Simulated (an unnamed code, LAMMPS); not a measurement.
# Ionic liquid MMIM+ FSI- with water at 450 K (134 atoms) in motion, part 2 of 3

How do the atoms of ionic liquid MMIM+ FSI- with water at 450 K (134 atoms) move, and what local order do they keep?

unnamed code; Kohn-Sham DFT, PBEsol, PAW (set soft_2), plane waves.

The cell: 25 C, 15 N, 51 H, 10 S, 23 O and 10 F. The network of contacts between molecules at the start is that of the classical potential that made the cell. The functional has no dispersion term. The density was typed from a rule of thumb and may lie off the real one at this temperature. Sampling is at Γ alone, for a cell whose shortest periodic width is 12 Å.

So far. Step 3 (Single point at the start): Neighbours are counted within 1.34 Å (H-C), 1.21 Å (H-O), 1.77 Å (C-C), 1.79 Å (C-N), 1.93 Å (O-S), 2.02 Å (N-S), 1.98 Å (F-S).

### Step 4. Dynamics at 450 K

A Nosé–Hoover thermostat steers the temperature while disturbing the dynamics little. The time step is 0.5 fs, short enough for the stretching of bonds to hydrogen.

File input.yaml:

```yaml
crystal:
  lattice:
    - [11.75894, 0.0, 0.0]
    - [0.0, 11.75894, 0.0]
    - [0.0, 0.0, 11.75894]
  atoms:
    [... the 134 atom lines of step 3 ...]
kpoints:
  mp_grid: { grid: [1, 1, 1] }
hamiltonian:
  xc: pbesol
scf:
  occupations: { method: fixed }
output:
  forces: true
md:
  timestep: 0.5
  n_steps: 280
  ensemble: nvt_nose_hoover
  temperature: 450
  initial_velocities: maxwell_boltzmann
  seed: 2672
```

The run is started by

```
dft run input.yaml --threads 4 --pin off --max-ram 8192MiB --backend cpu --events-out ev --progress --plain --runs-dir out
```

Numbers of over 12 decimals in the logs are rounded to 6 here.

What it wrote:

```text
Warning: md: disabling space-group detection — thermal motion breaks the input geometry's symmetry, so no spatial operation reduces the k-mesh or symmetrises the density; time reversal is kept, so that k and −k are solved as one point where they differ and the mesh holds both, and exact exchange and, on two spinor components, a DFT+U term hold to it where the run has them: [...]
[...]
Crystal: 134 atoms, lattice volume = 1625.940 Å³
Basis set: ecut = 420 eV, 31799 PW (Γ), exchange–correlation on 160×160×160 points (8 copies of the dense FFT grid, shifted against one another)
Bands: 381, of which v1, the nominal top of the filled ones, is band 247 counted from 1 (246 counted from 0)
Symmetry: 1 space group operations
k-points: 1
[...]
SCF iter   1: F=—  HF=-42375.825526 eV  |F-HF|=—  |Δ(HF+E_count)|=         —  Δρ=9.25e-3  dr2=1.19e0  ethr=1.77e-3  ⟨swp⟩=5.0  Hψ=1307  notcnv=0  defer=129
[...]
SCF iter  11: F=-42375.529801 eV  HF=-42375.529801 eV  |F-HF|=4.10e-9  |Δ(HF+E_count)|=   1.13e-7  Δρ=1.56e-6  dr2=4.15e-8  ethr=2.02e-11  ⟨swp⟩=5.0  Hψ=1019  notcnv=0
SCF 1 converged in 11 iterations: F = -42375.529801 eV  dr2 = 4.15e-8
[...]
md step     0: t =     0.00 fs  T =   450.0 K  F+E_penalty+E_count = -42375.52980053 eV  E_kin = 7.736211 eV  conserved = -42367.79358959 eV  (11 SCF iters)
[... from here on, the SCF cycles and remarks between the steps are left out ...]
md step     1: t =     0.50 fs  T =   449.3 K  F+E_penalty+E_count = -42375.51574848 eV  E_kin = 7.724058 eV  conserved = -42367.79169012 eV  (9 SCF iters)
md step     2: t =     1.00 fs  T =   448.4 K  F+E_penalty+E_count = -42375.49774891 eV  E_kin = 7.708028 eV  conserved = -42367.78972127 eV  (9 SCF iters)
md step     3: t =     1.50 fs  T =   448.8 K  F+E_penalty+E_count = -42375.50510728 eV  E_kin = 7.716025 eV  conserved = -42367.78908463 eV  (9 SCF iters)
md step     4: t =     2.00 fs  T =   451.3 K  F+E_penalty+E_count = -42375.54794217 eV  E_kin = 7.758196 eV  conserved = -42367.78975184 eV  (9 SCF iters)
md step     5: t =     2.50 fs  T =   455.2 K  F+E_penalty+E_count = -42375.61694177 eV  E_kin = 7.826380 eV  conserved = -42367.79056851 eV  (5 SCF iters)
md step     6: t =     3.00 fs  T =   460.0 K  F+E_penalty+E_count = -42375.69897937 eV  E_kin = 7.908153 eV  conserved = -42367.79082977 eV  (4 SCF iters)
md step     7: t =     3.50 fs  T =   465.1 K  F+E_penalty+E_count = -42375.78748622 eV  E_kin = 7.996593 eV  conserved = -42367.79088523 eV  (4 SCF iters)
md step     8: t =     4.00 fs  T =   470.4 K  F+E_penalty+E_count = -42375.87876613 eV  E_kin = 8.087483 eV  conserved = -42367.79124932 eV  (4 SCF iters)
md step     9: t =     4.50 fs  T =   475.4 K  F+E_penalty+E_count = -42375.96553241 eV  E_kin = 8.173651 eV  conserved = -42367.79180303 eV  (4 SCF iters)
md step    10: t =     5.00 fs  T =   479.7 K  F+E_penalty+E_count = -42376.03876096 eV  E_kin = 8.246616 eV  conserved = -42367.79199819 eV  (9 SCF iters)
md step    11: t =     5.50 fs  T =   483.0 K  F+E_penalty+E_count = -42376.09544693 eV  E_kin = 8.303716 eV  conserved = -42367.79148890 eV  (5 SCF iters)
md step    12: t =     6.00 fs  T =   485.9 K  F+E_penalty+E_count = -42376.14345068 eV  E_kin = 8.352605 eV  conserved = -42367.79047639 eV  (4 SCF iters)
md step    13: t =     6.50 fs  T =   489.1 K  F+E_penalty+E_count = -42376.19830039 eV  E_kin = 8.408177 eV  conserved = -42367.78959246 eV  (4 SCF iters)
md step    14: t =     7.00 fs  T =   493.5 K  F+E_penalty+E_count = -42376.27376285 eV  E_kin = 8.483641 eV  conserved = -42367.78939183 eV  (5 SCF iters)
md step    15: t =     7.50 fs  T =   499.2 K  F+E_penalty+E_count = -42376.37363420 eV  E_kin = 8.582782 eV  conserved = -42367.78987948 eV  (5 SCF iters)
md step    16: t =     8.00 fs  T =   506.0 K  F+E_penalty+E_count = -42376.49131128 eV  E_kin = 8.699387 eV  conserved = -42367.79065754 eV  (4 SCF iters)
md step    17: t =     8.50 fs  T =   513.2 K  F+E_penalty+E_count = -42376.61530383 eV  E_kin = 8.822231 eV  conserved = -42367.79145395 eV  (4 SCF iters)
md step    18: t =     9.00 fs  T =   520.0 K  F+E_penalty+E_count = -42376.73339812 eV  E_kin = 8.939041 eV  conserved = -42367.79231929 eV  (4 SCF iters)
md step    19: t =     9.50 fs  T =   525.6 K  F+E_penalty+E_count = -42376.83258709 eV  E_kin = 9.036738 eV  conserved = -42367.79331662 eV  (4 SCF iters)
md step    20: t =    10.00 fs  T =   529.4 K  F+E_penalty+E_count = -42376.89897490 eV  E_kin = 9.101782 eV  conserved = -42367.79408480 eV  (9 SCF iters)
md step    21: t =    10.50 fs  T =   530.8 K  F+E_penalty+E_count = -42376.92341794 eV  E_kin = 9.125781 eV  conserved = -42367.79386999 eV  (5 SCF iters)
md step    22: t =    11.00 fs  T =   530.2 K  F+E_penalty+E_count = -42376.91190661 eV  E_kin = 9.115082 eV  conserved = -42367.79231725 eV  (4 SCF iters)
md step    23: t =    11.50 fs  T =   529.0 K  F+E_penalty+E_count = -42376.88948689 eV  E_kin = 9.093901 eV  conserved = -42367.79025697 eV  (4 SCF iters)
[...]
md step   273: t =   136.50 fs  T =   505.8 K  F+E_penalty+E_count = -42378.20766751 eV  E_kin = 8.695851 eV  conserved = -42367.79887842 eV  (4 SCF iters)
md step   274: t =   137.00 fs  T =   505.5 K  F+E_penalty+E_count = -42378.20698480 eV  E_kin = 8.690395 eV  conserved = -42367.79794981 eV  (5 SCF iters)
md step   275: t =   137.50 fs  T =   501.8 K  F+E_penalty+E_count = -42378.14641077 eV  E_kin = 8.626184 eV  conserved = -42367.79591991 eV  (5 SCF iters)
md step   276: t =   138.00 fs  T =   496.5 K  F+E_penalty+E_count = -42378.05870900 eV  E_kin = 8.535155 eV  conserved = -42367.79364483 eV  (4 SCF iters)
md step   277: t =   138.50 fs  T =   491.7 K  F+E_penalty+E_count = -42377.98051171 eV  E_kin = 8.453078 eV  conserved = -42367.79199759 eV  (4 SCF iters)
md step   278: t =   139.00 fs  T =   489.0 K  F+E_penalty+E_count = -42377.93856947 eV  E_kin = 8.406121 eV  conserved = -42367.79154960 eV  (4 SCF iters)
md step   279: t =   139.50 fs  T =   488.7 K  F+E_penalty+E_count = -42377.94059259 eV  E_kin = 8.401832 eV  conserved = -42367.79243924 eV  (4 SCF iters)
md step   280: t =   140.00 fs  T =   490.2 K  F+E_penalty+E_count = -42377.97317578 eV  E_kin = 8.427204 eV  conserved = -42367.79424500 eV  (9 SCF iters)
SCF converged after 9 iterations
Free energy (F): -42377.973176 eV
[...]
Internal energy: -42377.973176 eV  (E = F + TS)
E sigma→0 (E₀):  -42377.973176 eV
Fermi energy:    -0.099213 eV
[...]
--- Forces (eV/Å), atoms counted from 1 ---
  atom   1  C      1.43265424    -1.72065400     0.36629952
  atom   2  N     -0.20034797    -1.18339912     0.84397137
  atom   3  C     -0.48011234     0.15988620    -0.96136826
  atom   4  C      0.67029412    -0.45579984     2.29754935
  atom   5  N     -1.13861106     1.35423725    -0.40459006
  atom   6  C      0.37140483    -0.17100947    -3.32988422
  atom   7  C     -0.15299342     0.39222203    -0.38444614
  atom   8  H     -0.27152121     0.56295245    -0.79059986
  atom   9  H      0.12750920     1.97862696    -0.01542638
  atom  10  H     -0.83862397    -0.04330914     0.20385351
  atom  11  H     -0.53386426    -0.42305757     0.09229959
  atom  12  H      1.03269705     0.51808062    -1.07382874
  atom  13  H      0.21733217    -0.40194279     1.29294306
  atom  14  H      0.08318158    -0.28213423     0.50497123
[...]
atom 133  H      1.02479321    -0.23256348    -0.27119716
  atom 134  H     -0.48109314     0.68587108    -0.22295722
  max |Σ_I F_I| component: 1.86e-5 eV/Å
--- MD trajectory: 280 steps, t = 0.0 → 140.0 fs ---
  final state: T = 490.2 K   F+E_penalty+E_count = -42377.97317578 eV   E_kin = 8.427204 eV
  conserved energy: peak-to-peak 1.199e-2 eV (8.945e-5 eV/atom) over 140.0 fs
```

Run time: 31 min. Hardware: 4 threads of Arm Neoverse V2, shared host; peak memory 1.9 GiB; 2 h of CPU time.

The program notes that it switched symmetry off.

Rows from the run:

| time (fs) | T (K) | potential (meV/atom) | conserved (meV/atom) |
| --- | --- | --- | --- |
| 0.0 | 450 | 0.0 | 0.00 |
| 9.5 | 526 | -9.7 | 0.00 |
| 18.5 | 540 | -11.7 | 0.01 |
| 28.0 | 497 | -6.6 | 0.02 |
| 37.5 | 546 | -13.4 | 0.01 |
| 46.5 | 590 | -19.9 | 0.00 |
| 56.0 | 485 | -7.7 | 0.00 |
| 65.5 | 521 | -13.5 | 0.01 |
| 74.5 | 515 | -14.1 | -0.01 |
| 84.0 | 463 | -8.7 | -0.02 |
| 93.5 | 507 | -15.7 | -0.01 |
| 102.5 | 472 | -12.3 | 0.01 |
| 112.0 | 470 | -13.0 | 0.02 |
| 121.5 | 514 | -19.7 | -0.02 |
| 130.5 | 488 | -17.1 | -0.02 |
| 140.0 | 490 | -18.2 | 0.00 |

Mean square displacement from the first frame to the last: C 0.46 Å², N 0.25 Å², H 1.7 Å², S 0.16 Å², O 0.61 Å², F 0.61 Å².

Mean square displacement against time lag:

| time lag (fs) | C (Å²) | F (Å²) | H (Å²) | N (Å²) | O (Å²) | S (Å²) |
| --- | --- | --- | --- | --- | --- | --- |
| 0.5 | 2.5e-5 | 2.0e-5 | 2.6e-4 | 2.8e-5 | 2.4e-5 | 1.1e-5 |
| 3.0 | 8.7e-4 | 7.2e-4 | 0.00875 | 9.8e-4 | 8.4e-4 | 4.0e-4 |
| 6.0 | 0.00323 | 0.00281 | 0.0285 | 0.00373 | 0.00329 | 0.00153 |
| 9.0 | 0.00666 | 0.00617 | 0.0515 | 0.00777 | 0.00710 | 0.00319 |
| 12.0 | 0.0108 | 0.0107 | 0.0772 | 0.0125 | 0.0121 | 0.00514 |
| 14.5 | 0.0145 | 0.0151 | 0.0986 | 0.0167 | 0.0169 | 0.00684 |
| 17.5 | 0.0191 | 0.0212 | 0.119 | 0.0216 | 0.0234 | 0.00885 |
| 20.5 | 0.0239 | 0.0278 | 0.135 | 0.0264 | 0.0306 | 0.0108 |
| 23.5 | 0.0290 | 0.0349 | 0.155 | 0.0312 | 0.0385 | 0.0128 |
| 26.5 | 0.0346 | 0.0423 | 0.178 | 0.0359 | 0.0472 | 0.0148 |
| 29.0 | 0.0396 | 0.0487 | 0.198 | 0.0397 | 0.0550 | 0.0165 |
| 32.0 | 0.0458 | 0.0566 | 0.223 | 0.0441 | 0.0651 | 0.0186 |
| 35.0 | 0.0524 | 0.0648 | 0.251 | 0.0481 | 0.0757 | 0.0207 |
| 38.0 | 0.0591 | 0.0733 | 0.279 | 0.0516 | 0.0868 | 0.0228 |
| 41.0 | 0.0661 | 0.0821 | 0.305 | 0.0546 | 0.0981 | 0.0249 |
| 43.5 | 0.0721 | 0.0898 | 0.327 | 0.0569 | 0.108 | 0.0267 |
| 46.5 | 0.0797 | 0.0996 | 0.359 | 0.0599 | 0.120 | 0.0290 |
| 49.5 | 0.0876 | 0.110 | 0.394 | 0.0633 | 0.132 | 0.0316 |
| 52.5 | 0.0958 | 0.121 | 0.430 | 0.0674 | 0.144 | 0.0346 |
| 55.5 | 0.104 | 0.132 | 0.469 | 0.0723 | 0.157 | 0.0379 |
| 58.0 | 0.111 | 0.142 | 0.504 | 0.0769 | 0.169 | 0.0410 |
| 61.0 | 0.120 | 0.154 | 0.545 | 0.0833 | 0.183 | 0.0450 |
| 64.0 | 0.129 | 0.166 | 0.583 | 0.0901 | 0.197 | 0.0493 |
| 67.0 | 0.139 | 0.179 | 0.625 | 0.0974 | 0.212 | 0.0537 |
| 70.0 | 0.148 | 0.193 | 0.667 | 0.105 | 0.227 | 0.0581 |

The drift taken off is the plain mean over atoms, not the centre of mass, so with hydrogen in the cell the heavy atoms' values at short lags are too large.

Over the second half of 140 fs the temperature averages 488 K with swings of 21 K r.m.s. The conserved energy stays within 0.089 meV/atom, peak to peak. From first frame to last H has the largest mean square displacement, 1.7 Å² at the end; the farthest move is 2.92 Å. The run spans 0.14 ps, too short for its means to be equilibrium values.

### Step 5. Structure statistics late in the run

The g(r) is a mean over the second half; what follows it is taken at the last frame.

Bonds before and after, by the cutoffs listed below:

| pair | bonds before | bonds after | mean before (Å) | mean after (Å) | spread before (Å) | spread after (Å) |
| --- | --- | --- | --- | --- | --- | --- |
| H-C | 45 | 45 | 1.095 | 1.099 | 0.030 | 0.034 |
| H-O | 6 | 6 | 1.000 | 0.980 | 0.000 | 0.021 |
| C-C | 5 | 5 | 1.370 | 1.351 | 0.023 | 0.020 |
| C-N | 30 | 30 | 1.388 | 1.405 | 0.057 | 0.061 |
| O-S | 20 | 20 | 1.447 | 1.439 | 0.028 | 0.029 |
| N-S | 10 | 10 | 1.573 | 1.571 | 0.028 | 0.029 |
| F-S | 10 | 10 | 1.595 | 1.622 | 0.036 | 0.054 |

Density 1.47 g/cm³, 12.13 Å³ an atom.

Mean of 14 frames. Pair distribution functions g(r), in bins of 0.2 Å:

| r (Å) | total | H-H | H-C | H-O | H-N | H-F | H-S |
| --- | --- | --- | --- | --- | --- | --- | --- |
| 0.90 | 0.37 | 0.00 | 0.00 | 2.83 | 0.00 | 0.00 | 0.00 |
| 1.10 | 2.76 | 0.00 | 18.90 | 0.60 | 0.00 | 0.00 | 0.00 |
| 1.30 | 0.89 | 0.02 | 0.05 | 0.00 | 0.00 | 0.00 | 0.00 |
| 1.50 | 1.49 | 0.51 | 0.00 | 0.00 | 0.00 | 0.00 | 0.00 |
| 1.70 | 0.68 | 2.71 | 0.00 | 0.14 | 0.00 | 0.00 | 0.00 |
| 1.90 | 0.42 | 2.08 | 0.00 | 0.70 | 0.37 | 0.00 | 0.00 |
| 2.10 | 1.02 | 0.31 | 0.31 | 0.51 | 7.88 | 0.26 | 0.00 |
| 2.30 | 0.84 | 0.66 | 0.75 | 0.90 | 1.16 | 0.94 | 0.00 |
| 2.50 | 1.09 | 0.91 | 0.49 | 0.99 | 0.03 | 1.02 | 0.00 |
| 2.70 | 0.66 | 1.07 | 1.23 | 0.91 | 0.08 | 1.02 | 0.32 |
| 2.90 | 0.79 | 1.04 | 1.84 | 0.96 | 0.11 | 1.03 | 0.49 |
| 3.10 | 0.86 | 0.93 | 1.41 | 1.11 | 0.31 | 1.09 | 1.19 |
| 3.30 | 1.16 | 1.01 | 2.21 | 1.12 | 1.19 | 0.81 | 1.14 |
| 3.50 | 0.91 | 1.10 | 0.71 | 1.07 | 0.67 | 0.96 | 1.05 |
| 3.70 | 1.02 | 1.03 | 0.79 | 1.21 | 0.93 | 1.03 | 1.25 |
| 3.90 | 1.06 | 1.08 | 1.08 | 1.01 | 1.26 | 1.12 | 1.15 |
| 4.10 | 1.04 | 0.91 | 1.04 | 0.97 | 1.63 | 1.11 | 1.16 |
| 4.30 | 1.04 | 1.08 | 1.10 | 1.07 | 1.29 | 0.87 | 1.12 |
| 4.50 | 0.99 | 0.90 | 0.82 | 1.02 | 1.13 | 1.00 | 1.25 |
| 4.70 | 1.00 | 0.84 | 0.98 | 0.86 | 1.09 | 1.09 | 1.06 |
| 4.90 | 1.04 | 0.95 | 0.95 | 1.01 | 0.98 | 0.82 | 1.23 |
| 5.10 | 1.00 | 0.96 | 0.94 | 0.99 | 1.05 | 0.95 | 1.06 |
| 5.30 | 0.98 | 1.06 | 0.80 | 1.06 | 1.02 | 1.08 | 1.19 |
| 5.50 | 1.01 | 0.98 | 0.92 | 1.02 | 0.92 | 1.19 | 1.19 |
| 5.70 | 1.04 | 1.02 | 0.90 | 1.00 | 0.83 | 1.17 | 1.16 |

Bonds by pair of elements; cutoffs follow the first minimum of g(r), held within bounds set by covalent radii, and pairs that aren't listed don't count as bonded:

| pair A-B | cutoff (Å) | bonds | mean length (Å) | spread (Å) | shortest (Å) | B about A | A about B |
| --- | --- | --- | --- | --- | --- | --- | --- |
| H-C | 1.34 | 45 | 1.10 | 0.034 | 1.01 | 0.882 | 1.8 |
| H-O | 1.21 | 6 | 0.98 | 0.021 | 0.946 | 0.118 | 0.261 |
| C-C | 1.82 | 5 | 1.35 | 0.02 | 1.32 | 0.4 | 0.4 |
| C-N | 1.79 | 30 | 1.41 | 0.061 | 1.3 | 1.2 | 2 |
| O-S | 1.88 | 20 | 1.44 | 0.029 | 1.38 | 0.87 | 2 |
| N-S | 2.08 | 10 | 1.57 | 0.029 | 1.52 | 0.667 | 1 |
| F-S | 1.98 | 10 | 1.62 | 0.054 | 1.55 | 1 | 1 |

How many atoms have how many bonded neighbours:

| element | mean | 1 | 2 | 3 | 4 |
| --- | --- | --- | --- | --- | --- |
| C | 3.4 | 0 | 0 | 15 | 10 |
| F | 1 | 10 | 0 | 0 | 0 |
| H | 1 | 51 | 0 | 0 | 0 |
| N | 2.67 | 0 | 5 | 10 | 0 |
| O | 1.13 | 20 | 3 | 0 | 0 |
| S | 4 | 0 | 0 | 0 | 10 |

Bond angles, per cent of each kind in bins of 5°:

| angle (°) | H-C-N | H-C-H | C-N-C | F-S-O | N-S-O |
| --- | --- | --- | --- | --- | --- |
| 95–100 | 0.0 | 3.3 | 0.0 | 20.0 | 0.0 |
| 100–105 | 14.0 | 20.0 | 3.3 | 45.0 | 15.0 |
| 105–110 | 20.0 | 30.0 | 30.0 | 25.0 | 20.0 |
| 110–115 | 20.0 | 26.7 | 0.0 | 10.0 | 55.0 |
| 115–120 | 14.0 | 20.0 | 6.7 | 0.0 | 5.0 |
| 120–125 | 14.0 | 0.0 | 30.0 | 0.0 | 5.0 |
| 125–130 | 16.0 | 0.0 | 23.3 | 0.0 | 0.0 |
| 130–135 | 2.0 | 0.0 | 6.7 | 0.0 | 0.0 |

Bond angles (no mean is given where the spread exceeds 20°):

| angle | count | mean (°) | spread (°) |
| --- | --- | --- | --- |
| H-C-N | 50 | 115 | 8.5 |
| H-C-H | 30 | 109 | 5 |
| C-N-C | 30 | 119 | 9.3 |
| F-S-O | 20 | 103 | 4.2 |
| N-S-O | 20 | 112 | 4.9 |

Bond length by coordination (bonds to H left out):

| element | coordination | atoms | mean bond length (Å) |
| --- | --- | --- | --- |
| C | 3 | 15 | 1.36 |
| C | 4 | 10 | 1.48 |
| N | 2 | 5 | 1.57 |
| N | 3 | 10 | 1.41 |
| O | 1 | 20 | 1.44 |

Rings of the network by King's shortest-path rule, up to 12 atoms, one path for each pair of neighbours; H, halogens, alkali and alkaline-earth atoms are left out, and the last column divides by all other atoms, bonded or not:

| ring size (atoms) | rings | per network atom |
| --- | --- | --- |
| 5 | 5 | 0.068 |

With the cutoffs above, 60 % of C atoms have 3, all F atoms have 1, all H atoms have 1 and 67 % of N atoms have 3 bonded neighbours. The H-C-N angle averages 115° with a spread of 8°. All rings counted have 5 atoms.

[end of part 2 of 3]

[Logs are printed without paths, hosts, clocks, repeated set-up lines and the standing remarks that a program may print on its own settings, such as how far it seeks lower states.]

[Hosts, paths, dates, database ids (printed as entryN), source tags and the programs' standing remarks are cut or masked in the printed files.]
